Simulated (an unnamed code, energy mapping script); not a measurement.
# MnSe in the rock-salt structure: exchange couplings from total energies, part 2 of 3

Wanted: the magnetic order of MnSe in the rock-salt structure, its couplings and an estimate of its ordering temperature, by PBE+U (1.32 eV).

PBE with U = 1.32 eV on Mn d, ortho-atomic projectors; plane waves, U on orthogonalised atomic orbitals unless named otherwise, collinear spin, no spin–orbit coupling.

So far. Step 4 (Run 1 (parallel; cell A, 4 atoms)): The run ends ferromagnetic.

## 5. Run 2 (compensated +−; cell A, 4 atoms)

This order reverses 6 of the 12 neighbours at 3.88 Å, 6 of the 6 neighbours at 5.48 Å and 12 of the 24 neighbours at 6.71 Å, counted for an average magnetic atom.

File input.yaml:

```yaml
crystal:
  lattice:
    - [0.0, -2.74061602, -2.74061602]
    - [-2.74061602, 0.0, -2.74061602]
    - [2.74061602, 2.74061602, -5.48123204]
  atoms:
    - { symbol: Mn, position: [0.5, 0.5, 0.5], spin: 4.5 }
    - { symbol: Mn, position: [0.0, 0.0, 0.0], spin: -4.5 }
    - { symbol: Se, position: [0.75, 0.75, 0.75] }
    - { symbol: Se, position: [0.25, 0.25, 0.25] }
magnetization:
  spin_polarized: true
kpoints:
  mp_grid: { grid: [7, 7, 7] }
hamiltonian:
  xc: pbe
  hubbard:
    sites:
      - { species: Mn, l: d, u_eff: 1.32 }
      - { site: 0, l: d, u_eff: 1.32, starting_ns: [{ spin: up, occupation_matrix: mn1_major }, { spin: down, occupation_matrix: mn1_minor }] }
      - { site: 1, l: d, u_eff: 1.32, starting_ns: [{ spin: up, occupation_matrix: mn1_minor }, { spin: down, occupation_matrix: mn1_major }] }
    projectors: ortho-atomic
    occupation_matrices:
      mn1_major:
        matrix:
          - [0.988, 0.0, 0.0, 0.0, 0.0]
          - [0.0, 0.998, 0.0, 0.0, 0.0]
          - [0.0, 0.0, 0.998, 0.0, 0.0]
          - [0.0, 0.0, 0.0, 0.988, 0.0]
          - [0.0, 0.0, 0.0, 0.0, 0.998]
      mn1_minor:
        matrix:
          - [0.137, 0.0, 0.0, 0.0, 0.0]
          - [0.0, 0.039, 0.0, 0.0, 0.0]
          - [0.0, 0.0, 0.039, 0.0, 0.0]
          - [0.0, 0.0, 0.0, 0.137, 0.0]
          - [0.0, 0.0, 0.0, 0.0, 0.039]
scf:
  occupations: { method: fermi_dirac, width: 0.05 }
output:
  eigenvalues: true
  write_density: true
  write_potential: true
  elf: true
  volumetric_format: npy
```

Command:

```console
$ dft run input.yaml --threads 4 --pin off --max-ram 8192MiB --backend cpu --events-out ev --progress --plain --runs-dir out
```

Numbers of over 12 decimals in the logs are rounded to 6 here.

Output:

```text
[...]
Crystal: 4 atoms, lattice volume = 82.339 Å³
Basis set: ecut = 420 eV, 1617 PW (Γ)
Bands: 43, of which v1, the nominal top of the filled ones, is band 31 counted from 1 (30 counted from 0)
Symmetry: 12 space group operations
[...]
k-points: 44 of 343
[...]
Starting moments: Σ|m| = 9 μB on 2 of 4 sites
Starting magnetic order: antiferromagnet; a translation exchanges its spin sublattices: spin-degenerate at every k-point
[...]
the translation (0.5, 0.5, 0.5) carries every atom to within crystal.symmetry.tolerance of an atom of its element with the starting moment reversed, but both spin channels are solved: the dense FFT box has an odd point count along it
SCF iter   1: F=—  HF=-18743.406776 eV  |F-HF|=—  |Δ(HF+E_count)|=         —  Δρ=1.67e-1 (↑1.67e-1 ↓1.67e-1)  dr2=8.28e1  dr2_m=4.53e0  M=0.000 μB ∫|m|=5.715 μB  β_m=0.30  ethr=3.10e-3  ⟨swp⟩=4.8  Hψ=12773  notcnv=0  defer=35
[...]
SCF iter   2: F=—  HF=-18736.432784 eV  |F-HF|=—  |Δ(HF+E_count)|=    6.97e0  Δρ=3.63e-2 (↑3.63e-2 ↓3.63e-2)  dr2=7.68e-1  dr2_m=5.55e-1  M=0.000 μB ∫|m|=8.943 μB  β_m=1.00  ethr=3.10e-3  ⟨swp⟩=4.0  Hψ=9544  notcnv=0  defer=312
[...]
spin=Collinear: Resta preconditioning applied to the charge; magnetization (m = ρ↑ − ρ↓) channel mixes plain (no charge-response kernel on spin).
SCF iter   3: F=—  HF=-18736.355888 eV  |F-HF|=—  |Δ(HF+E_count)|=   7.69e-2  Δρ=1.51e-2 (↑1.50e-2 ↓1.51e-2)  dr2=2.95e-1  dr2_m=1.45e-2  M=-0.000 μB ∫|m|=9.092 μB  β_m=1.00  ethr=1.24e-3  ⟨swp⟩=3.0  Hψ=7165  notcnv=0  defer=360
[...]
SCF iter  11: F=-18736.705125 eV  HF=-18736.705125 eV  |F-HF|=8.19e-8  |Δ(HF+E_count)|=   1.34e-7  Δρ=6.16e-6 (↑5.97e-6 ↓6.16e-6)  dr2=9.18e-8  dr2_m=5.88e-10  M=-0.000 μB ∫|m|=9.193 μB  ethr=1.61e-10  ⟨swp⟩=7.9  Hψ=16444  notcnv=0
SCF 1 converged in 11 iterations: F = -18736.705125 eV  dr2 = 9.18e-8
[...]
SCF converged after 11 iterations
Magnetization: -0.0000 μB (31.0000 up, 31.0000 down)
Absolute magnetization: 9.1978 μB (∫|ρ↑−ρ↓|, with the PAW one-centre terms)
[...]
Per-site moments (μB) at R_I (Å): [(4.339168, 1.130504), (-4.339171, 1.13050410825), (1.4005910594211501e-6, 1.130504), (1.400591060158389e-6, 1.13050410825)]
Free energy (F): -18736.705125 eV
[...]
Internal energy: -18736.705124 eV  (E = F + TS)
E sigma→0 (E₀):  -18736.705125 eV
Entropy (-TS):   -0.000000 eV (-0.000 meV/atom)
Fermi energy:    10.915982 eV
[...]
--- Specified on-site occupations, and those of the state reported ---
  electrons in the specified blocks: 10.7220 specified, 10.8237 found
[...]
--- Band table (eV; the first three rows and the last of 88) ---
  k-point 0 ↑: bands = [... 27 lower, 9.2230, 9.5110, 9.5110, 9.5149, 12.0801, 12.0913, 12.0913, 12.3053, ... 8 higher]
  k-point 1 ↑: bands = [... 27 lower, 8.9829, 9.0571, 9.7702, 9.7702, 12.0820, 12.0820, 12.1447, 12.6560, ... 8 higher]
  k-point 2 ↑: bands = [... 27 lower, 8.7127, 8.7127, 10.0879, 10.0879, 12.0567, 12.0567, 12.0592, 12.9785, ... 8 higher]
  k-point 43 ↓: bands = [... 27 lower, 7.5208, 7.7020, 9.0129, 9.2692, 12.0057, 12.2320, 12.5235, 12.5550, ... 8 higher]
Occupation matrices written to <dir>
```

It took 11 s on 4 threads of Arm Neoverse N1, shared host; peak memory 0.59 GiB; 41 s of CPU time.

Spin moment in the sphere by atom:

```
atom  spin moment in the sphere (μB)
 Mn1                            4.34
 Mn2                           -4.34
 Se3                            0.00
 Se4                            0.00
```

The run ends antiferromagnetic, 104.12 meV a magnetic atom below the parallel order of its cell.

Spin density in the ac plane at fractional y = 0.000, with atoms of Mn within 0.2 Å of it.

Ten even steps from '_' (-7.9 e/Å³) to '@' (0.0 e/Å³), each cell a mean:
```
::==%%@@@@@@@@@@@@@@@@@@%%++
####%%@@@@@@@@@@@@@@@@@@@@%%
@@@@@@@@@@@@@@@@@@@@@@@@@@@@
@@@@@@@@@@@@@@@@@@@@@@@@@@@@
@@@@@@@@@@@@@@@@@@@@@@@@@@@@
@@@@@@@@@@@@@@@@@@@@@@@@@@@@
@@@@@@@@@@@@@@@@@@@@@@@@@@@@
@@@@@@@@@@@@@@@@@@@@@@@@@@@@
@@@@@@@@@@@@@@@@@@@@@@@@@@@@
@@@@@@@@@@@@@@@@@@@@@@@@@@@@
@@@@@@@@@@@@@@@@@@@@@@@@@@@@
@@@@@@@@@@@@@@@@@@@@@@@@@@@@
@@@@@@@@@@@@@@@@@@@@@@@@@@@@
@@@@@@@@@@@@@@@@@@@@@@@@@@@@
@@@@@@@@@@@@@@@@@@@@@@@@@@@@
@@@@@@@@@@@@@@@@@@@@@@@@@@@@
@@@@@@@@@@@@@@@@@@@@@@@@@@@@
@@@@@@@@@@@@@@@@@@@@@@@@@@@@
@@@@@@@@@@@@@@@@@@@@@@@@@@@@
@@@@@@@@@@@@@@@@@@@@@@@@@@@@
@@@@@@@@@@@@@@@@@@@@@@@@@@@@
%%@@@@@@@@@@@@@@@@@@@@@@%%%%
==##@@@@@@@@@@@@@@@@@@@@##==
__==%%@@@@@@@@@@@@@@@@@@##::
```
Columns run along a (3.9 Å), rows up along c (6.7 Å). Atoms in or near the plane, at fractional coordinates: Mn at (0.00, 0.00).

ELF in the ac plane at fractional y = 0.000, with atoms of Mn within 0.2 Å of it. It is the smooth field of the valence electrons, not physical close to the nuclei.

Ten even steps from '0' (0.05) to '9' (0.88), each cell a mean:
```
98620111110258
76421234331135
33211356664212
01012578887521
00013688888752
10013688888874
20013678888875
20001578898875
20000357888875
10000125677764
10000012345432
00111100122211
12344321000000
24567653100000
35788876410000
36888887631001
36888888752000
25788888863100
14688888863100
01468888752100
21146777631122
53113454321246
87311111111378
98520000001379
```
Columns run along a (3.9 Å), rows up along c (6.7 Å). Atoms in or near the plane, at fractional coordinates: Mn at (0.00, 0.00).

## 6. Parallel start in cell B (4 atoms)

A new cell needs its own zero of energy.

This run holds the same structure in another cell (c 6.713 → 5.481 Å, α 73.2 → 90.0°, β 73.2 → 90.0°, γ 60.0 → 90.0°).

File input.yaml:

```yaml
crystal:
  lattice:
    - [0.0, -2.74061602, -2.74061602]
    - [0.0, 2.74061602, -2.74061602]
    - [5.48123204, 0.0, 0.0]
  atoms:
    - { symbol: Mn, position: [0.5, 0.5, 0.5], spin: 4.5 }
    - { symbol: Mn, position: [0.0, 0.0, 0.0], spin: 4.5 }
    - { symbol: Se, position: [0.5, 0.5, 0.0] }
    - { symbol: Se, position: [0.0, 0.0, 0.5] }
magnetization:
  spin_polarized: true
kpoints:
  mp_grid: { grid: [6, 6, 4] }
hamiltonian:
  xc: pbe
  hubbard:
    sites:
      - { species: Mn, l: d, u_eff: 1.32 }
      - { site: 0, l: d, u_eff: 1.32, starting_ns: [{ spin: up, occupation_matrix: mn1_major }, { spin: down, occupation_matrix: mn1_minor }] }
      - { site: 1, l: d, u_eff: 1.32, starting_ns: [{ spin: up, occupation_matrix: mn1_major }, { spin: down, occupation_matrix: mn1_minor }] }
    projectors: ortho-atomic
    occupation_matrices:
      mn1_major:
        matrix:
          - [0.988, 0.0, 0.0, 0.0, 0.0]
          - [0.0, 0.998, 0.0, 0.0, 0.0]
          - [0.0, 0.0, 0.998, 0.0, 0.0]
          - [0.0, 0.0, 0.0, 0.988, 0.0]
          - [0.0, 0.0, 0.0, 0.0, 0.998]
      mn1_minor:
        matrix:
          - [0.137, 0.0, 0.0, 0.0, 0.0]
          - [0.0, 0.039, 0.0, 0.0, 0.0]
          - [0.0, 0.0, 0.039, 0.0, 0.0]
          - [0.0, 0.0, 0.0, 0.137, 0.0]
          - [0.0, 0.0, 0.0, 0.0, 0.039]
scf:
  occupations: { method: fermi_dirac, width: 0.05 }
output:
  eigenvalues: true
```

Output:

```text
[...]
Crystal: 4 atoms, lattice volume = 82.339 Å³
Basis set: ecut = 420 eV, 1611 PW (Γ)
Bands: 43, of which v1, the nominal top of the filled ones, is band 31 counted from 1 (30 counted from 0)
Symmetry: 32 space group operations
[...]
k-points: 30 of 144
[...]
Starting moments: Σ|m| = 9 μB on 2 of 4 sites
[...]
k-point 0 ↑: bands = [... 27 lower, 6.7642, 6.9441, 6.9441, 7.4059, 7.7275, 7.7275, 9.4447, 9.4452, ... 8 higher]
  k-point 1 ↑: bands = [... 27 lower, 6.7174, 6.7174, 6.7376, 7.9456, 8.1465, 8.1465, 8.8100, 9.2908, ... 8 higher]
  k-point 2 ↑: bands = [... 27 lower, 6.5128, 6.6739, 6.6739, 8.4174, 8.4174, 8.8114, 8.8114, 8.8114, ... 8 higher]
  k-point 29 ↓: bands = [... 27 lower, 12.0680, 12.2266, 12.2266, 12.2266, 12.2266, 12.4039, 12.4039, 12.6333, ... 8 higher]
Occupation matrices written to <dir>
[key lines of the parts left out:]
SCF converged after 12 iterations
Magnetization: 9.9126 μB (35.9563 up, 26.0437 down)
Free energy (F): -18736.499221 eV
Fermi energy:    10.900971 eV
```

Run time: 7.2 s. Hardware: 4 threads; peak memory 0.5 GiB; 27 s of CPU time.

The run ends ferromagnetic. For each magnetic atom its energy differs from the parallel run of the first cell by 0.58 meV, an error that one common reference would have brought in.

## 7. Compensated +− start in cell B (4 atoms)

This order reverses 8 of the 12 neighbours at 3.88 Å, 0 of the 6 neighbours at 5.48 Å and 16 of the 24 neighbours at 6.71 Å, counted for an average magnetic atom.

Edit input.yaml of step 6 so:

```diff
@@ -7,3 +7,3 @@
     - { symbol: Mn, position: [0.5, 0.5, 0.5], spin: 4.5 }
-    - { symbol: Mn, position: [0.0, 0.0, 0.0], spin: 4.5 }
+    - { symbol: Mn, position: [0.0, 0.0, 0.0], spin: -4.5 }
     - { symbol: Se, position: [0.5, 0.5, 0.0] }
@@ -20,3 +20,3 @@
       - { site: 0, l: d, u_eff: 1.32, starting_ns: [{ spin: up, occupation_matrix: mn1_major }, { spin: down, occupation_matrix: mn1_minor }] }
-      - { site: 1, l: d, u_eff: 1.32, starting_ns: [{ spin: up, occupation_matrix: mn1_major }, { spin: down, occupation_matrix: mn1_minor }] }
+      - { site: 1, l: d, u_eff: 1.32, starting_ns: [{ spin: up, occupation_matrix: mn1_minor }, { spin: down, occupation_matrix: mn1_major }] }
     projectors: ortho-atomic
```

Output:

```text
[...]
Crystal: 4 atoms, lattice volume = 82.339 Å³
Basis set: ecut = 420 eV, 1611 PW (Γ)
Bands: 43, of which v1, the nominal top of the filled ones, is band 31 counted from 1 (30 counted from 0)
Symmetry: 16 space group operations
[...]
k-points: 30 of 144
[...]
Starting moments: Σ|m| = 9 μB on 2 of 4 sites
[...]
k-point 1 ↑: bands = [... 27 lower, 8.0984, 8.7486, 9.3045, 9.3045, 11.1578, 11.6837, 12.1695, 12.3064, ... 8 higher]
  k-point 2 ↑: bands = [... 27 lower, 8.3991, 8.4562, 8.9943, 8.9943, 11.1567, 11.6819, 12.2893, 12.5197, ... 8 higher]
  k-point 29 ↓: bands = [... 27 lower, 7.2780, 7.5381, 7.5381, 8.0891, 12.0513, 12.2000, 12.2000, 12.3712, ... 8 higher]
Occupation matrices written to <dir>
[key lines of the parts left out:]
SCF converged after 12 iterations
Magnetization: 0.0000 μB (31.0000 up, 31.0000 down)
Free energy (F): -18736.559342 eV
Fermi energy:    10.945768 eV
```

It took 7.3 s on 4 threads; peak memory 0.52 GiB.

The run ends antiferromagnetic, 31.17 meV a magnetic atom below the parallel order of its cell (energies taken at zero occupation width, not the printed F).

## 8. Run 5 (parallel; cell C, 6 atoms)

A new cell needs its own zero of energy.

File input.yaml:

```yaml
crystal:
  lattice:
    - [0.0, 2.74061602, 2.74061602]
    - [0.0, 2.74061602, -2.74061602]
    - [-8.22184806, -2.74061602, 0.0]
  atoms:
    - { symbol: Mn, position: [0.0, 0.0, 0.0], spin: 4.5 }
    - { symbol: Mn, position: [0.333333333, 0.333333333, 0.666666667], spin: 4.5 }
    - { symbol: Mn, position: [0.666666667, 0.666666667, 0.333333333], spin: 4.5 }
    - { symbol: Se, position: [0.833333333, 0.833333333, 0.666666667] }
    - { symbol: Se, position: [0.166666667, 0.166666667, 0.333333333] }
    - { symbol: Se, position: [0.5, 0.5, 0.0] }
magnetization:
  spin_polarized: true
kpoints:
  mp_grid: { grid: [6, 6, 6] }
hamiltonian:
  xc: pbe
  hubbard:
    sites:
      - { species: Mn, l: d, u_eff: 1.32 }
      - { site: 0, l: d, u_eff: 1.32, starting_ns: [{ spin: up, occupation_matrix: mn1_major }, { spin: down, occupation_matrix: mn1_minor }] }
      - { site: 1, l: d, u_eff: 1.32, starting_ns: [{ spin: up, occupation_matrix: mn1_major }, { spin: down, occupation_matrix: mn1_minor }] }
      - { site: 2, l: d, u_eff: 1.32, starting_ns: [{ spin: up, occupation_matrix: mn1_major }, { spin: down, occupation_matrix: mn1_minor }] }
    projectors: ortho-atomic
    occupation_matrices:
      mn1_major:
        matrix:
          - [0.988, 0.0, 0.0, 0.0, 0.0]
          - [0.0, 0.998, 0.0, 0.0, 0.0]
          - [0.0, 0.0, 0.998, 0.0, 0.0]
          - [0.0, 0.0, 0.0, 0.988, 0.0]
          - [0.0, 0.0, 0.0, 0.0, 0.998]
      mn1_minor:
        matrix:
          - [0.137, 0.0, 0.0, 0.0, 0.0]
          - [0.0, 0.039, 0.0, 0.0, 0.0]
          - [0.0, 0.0, 0.039, 0.0, 0.0]
          - [0.0, 0.0, 0.0, 0.137, 0.0]
          - [0.0, 0.0, 0.0, 0.0, 0.039]
scf:
  occupations: { method: fermi_dirac, width: 0.05 }
output:
  eigenvalues: true
```

Output:

```text
[...]
Crystal: 6 atoms, lattice volume = 123.508 Å³
Basis set: ecut = 420 eV, 2431 PW (Γ)
Bands: 64, of which v1, the nominal top of the filled ones, is band 47 counted from 1 (46 counted from 0)
Symmetry: 48 space group operations
[...]
k-points: 30 of 216
[...]
Starting moments: Σ|m| = 13.5 μB on 3 of 6 sites
[...]
k-point 0 ↑: bands = [... 43 lower, 6.7180, 6.7180, 8.1501, 8.1501, 8.3709, 8.3709, 8.3709, 8.3709, ... 13 higher]
  k-point 1 ↑: bands = [... 43 lower, 6.7489, 6.7489, 7.8660, 8.0764, 8.0764, 8.3440, 8.6708, 8.6708, ... 13 higher]
  k-point 2 ↑: bands = [... 43 lower, 6.8775, 6.8775, 7.5536, 7.8337, 7.8337, 8.4844, 8.8820, 8.9443, ... 13 higher]
  k-point 29 ↓: bands = [... 43 lower, 12.0662, 12.0822, 12.3506, 12.3729, 12.4058, 12.4216, 12.5950, 12.6314, ... 13 higher]
Occupation matrices written to <dir>
[key lines of the parts left out:]
SCF converged after 12 iterations
Magnetization: 14.8890 μB (53.9445 up, 39.0555 down)
Free energy (F): -28104.746731 eV
Fermi energy:    10.900830 eV
```

Elapsed: 18 s, on 4 threads; peak memory 0.76 GiB.

The run ends ferromagnetic. For each magnetic atom its energy differs from the parallel run of the first cell by 1.03 meV, an error that one common reference would have brought in.

## 9. Uncompensated ++− start in cell C (6 atoms)

This order reverses 5.33 of the 12 neighbours at 3.88 Å, 1.33 of the 6 neighbours at 5.48 Å and 16 of the 24 neighbours at 6.71 Å, counted for an average magnetic atom.

Edit input.yaml of step 8 so:

```diff
@@ -8,3 +8,3 @@
     - { symbol: Mn, position: [0.333333333, 0.333333333, 0.666666667], spin: 4.5 }
-    - { symbol: Mn, position: [0.666666667, 0.666666667, 0.333333333], spin: 4.5 }
+    - { symbol: Mn, position: [0.666666667, 0.666666667, 0.333333333], spin: -4.5 }
     - { symbol: Se, position: [0.833333333, 0.833333333, 0.666666667] }
@@ -23,3 +23,3 @@
       - { site: 1, l: d, u_eff: 1.32, starting_ns: [{ spin: up, occupation_matrix: mn1_major }, { spin: down, occupation_matrix: mn1_minor }] }
-      - { site: 2, l: d, u_eff: 1.32, starting_ns: [{ spin: up, occupation_matrix: mn1_major }, { spin: down, occupation_matrix: mn1_minor }] }
+      - { site: 2, l: d, u_eff: 1.32, starting_ns: [{ spin: up, occupation_matrix: mn1_minor }, { spin: down, occupation_matrix: mn1_major }] }
     projectors: ortho-atomic
```

Output:

```text
[...]
Crystal: 6 atoms, lattice volume = 123.508 Å³
Basis set: ecut = 420 eV, 2431 PW (Γ)
Bands: 64, of which v1, the nominal top of the filled ones, is band 47 counted from 1 (46 counted from 0)
Symmetry: 16 space group operations
[...]
k-points: 30 of 216
[...]
Starting moments: Σ|m| = 13.5 μB on 3 of 6 sites
[...]
k-point 1 ↑: bands = [... 43 lower, 8.2379, 8.6255, 8.6255, 9.2609, 9.4577, 9.4577, 11.1775, 11.7199, ... 13 higher]
  k-point 2 ↑: bands = [... 43 lower, 8.2888, 8.8378, 8.8378, 8.8688, 9.3523, 9.3523, 11.1776, 11.3649, ... 13 higher]
  k-point 29 ↓: bands = [... 43 lower, 8.0799, 11.3845, 11.5802, 11.8052, 12.0182, 12.0786, 12.3882, 12.4078, ... 13 higher]
Occupation matrices written to <dir>
[key lines of the parts left out:]
SCF converged after 12 iterations
Magnetization: 4.9818 μB (48.9909 up, 44.0091 down)
Free energy (F): -28104.892035 eV
Fermi energy:    10.901413 eV
```

It took 18 s on 4 threads; peak memory 0.76 GiB.

The run ends ferrimagnetic, 49.48 meV a magnetic atom below the parallel order of its cell (energies taken at zero occupation width, not the printed F).

## 10. Order 7: parallel, cell D of 6 atoms

A new cell needs its own zero of energy.

This run holds the same structure in another cell (b 3.876 → 5.481 Å, c 8.667 → 6.713 Å, α 102.9 → 114.1°, β 102.9 → 106.8°).

File input.yaml:

```yaml
crystal:
  lattice:
    - [0.0, -2.74061602, -2.74061602]
    - [-5.48123204, 0.0, 0.0]
    - [2.74061602, 5.48123204, -2.74061602]
  atoms:
    - { symbol: Mn, position: [0.666666667, 0.666666667, 0.333333333], spin: 4.5 }
    - { symbol: Mn, position: [0.333333333, 0.333333333, 0.666666667], spin: 4.5 }
    - { symbol: Mn, position: [0.0, 0.0, 0.0], spin: 4.5 }
    - { symbol: Se, position: [0.666666667, 0.166666667, 0.333333333] }
    - { symbol: Se, position: [0.333333333, 0.833333333, 0.666666667] }
    - { symbol: Se, position: [0.0, 0.5, 0.0] }
magnetization:
  spin_polarized: true
kpoints:
  mp_grid: { grid: [6, 6, 6] }
hamiltonian:
  xc: pbe
  hubbard:
    sites:
      - { species: Mn, l: d, u_eff: 1.32 }
      - { site: 0, l: d, u_eff: 1.32, starting_ns: [{ spin: up, occupation_matrix: mn1_major }, { spin: down, occupation_matrix: mn1_minor }] }
      - { site: 1, l: d, u_eff: 1.32, starting_ns: [{ spin: up, occupation_matrix: mn1_major }, { spin: down, occupation_matrix: mn1_minor }] }
      - { site: 2, l: d, u_eff: 1.32, starting_ns: [{ spin: up, occupation_matrix: mn1_major }, { spin: down, occupation_matrix: mn1_minor }] }
    projectors: ortho-atomic
    occupation_matrices:
      mn1_major:
        matrix:
          - [0.988, 0.0, 0.0, 0.0, 0.0]
          - [0.0, 0.998, 0.0, 0.0, 0.0]
          - [0.0, 0.0, 0.998, 0.0, 0.0]
          - [0.0, 0.0, 0.0, 0.988, 0.0]
          - [0.0, 0.0, 0.0, 0.0, 0.998]
      mn1_minor:
        matrix:
          - [0.137, 0.0, 0.0, 0.0, 0.0]
          - [0.0, 0.039, 0.0, 0.0, 0.0]
          - [0.0, 0.0, 0.039, 0.0, 0.0]
          - [0.0, 0.0, 0.0, 0.137, 0.0]
          - [0.0, 0.0, 0.0, 0.0, 0.039]
scf:
  occupations: { method: fermi_dirac, width: 0.05 }
output:
  eigenvalues: true
```

Output:

```text
[...]
Crystal: 6 atoms, lattice volume = 123.508 Å³
Basis set: ecut = 420 eV, 2453 PW (Γ)
Bands: 64, of which v1, the nominal top of the filled ones, is band 47 counted from 1 (46 counted from 0)
Symmetry: 24 space group operations
[...]
k-points: 46 of 216
[...]
Starting moments: Σ|m| = 13.5 μB on 3 of 6 sites
[...]
k-point 0 ↑: bands = [... 43 lower, 6.8671, 6.8671, 7.5461, 7.5461, 7.6094, 7.6094, 9.4462, 9.4467, ... 13 higher]
  k-point 1 ↑: bands = [... 43 lower, 6.8979, 6.8981, 7.2171, 7.6080, 7.6315, 7.9692, 8.8502, 8.8784, ... 13 higher]
  k-point 2 ↑: bands = [... 43 lower, 6.9312, 7.0116, 7.1211, 7.6387, 7.6687, 8.0969, 8.1279, 8.4342, ... 13 higher]
  k-point 45 ↓: bands = [... 43 lower, 12.3086, 12.3340, 12.4086, 12.4458, 12.4943, 12.5142, 12.6398, 13.0030, ... 13 higher]
Occupation matrices written to <dir>
[key lines of the parts left out:]
SCF converged after 13 iterations
Magnetization: 14.8971 μB (53.9486 up, 39.0514 down)
Free energy (F): -28104.748590 eV
Fermi energy:    10.892731 eV
```

Run time: 34 s. Hardware: 4 threads; peak memory 0.92 GiB; 2.1 min of CPU time.

The run ends ferromagnetic. For each magnetic atom its energy differs from the parallel run of the first cell by 0.41 meV, an error that one common reference would have brought in.

[end of part 2 of 3]

[Logs and program files are shortened in this print: banners, set-up blocks, solver, clock and traceback lines can be left out without a mark of their own.]

[Logs are printed without paths, hosts, clocks, repeated set-up lines and the standing remarks that a program may print on its own settings, such as how far it seeks lower states.]

[Hosts, paths, dates, database ids (printed as entryN), source tags and the programs' standing remarks are cut or masked in the printed files.]

[Where a cell is said to come from a database of computed structures, the database is the Materials Project.]
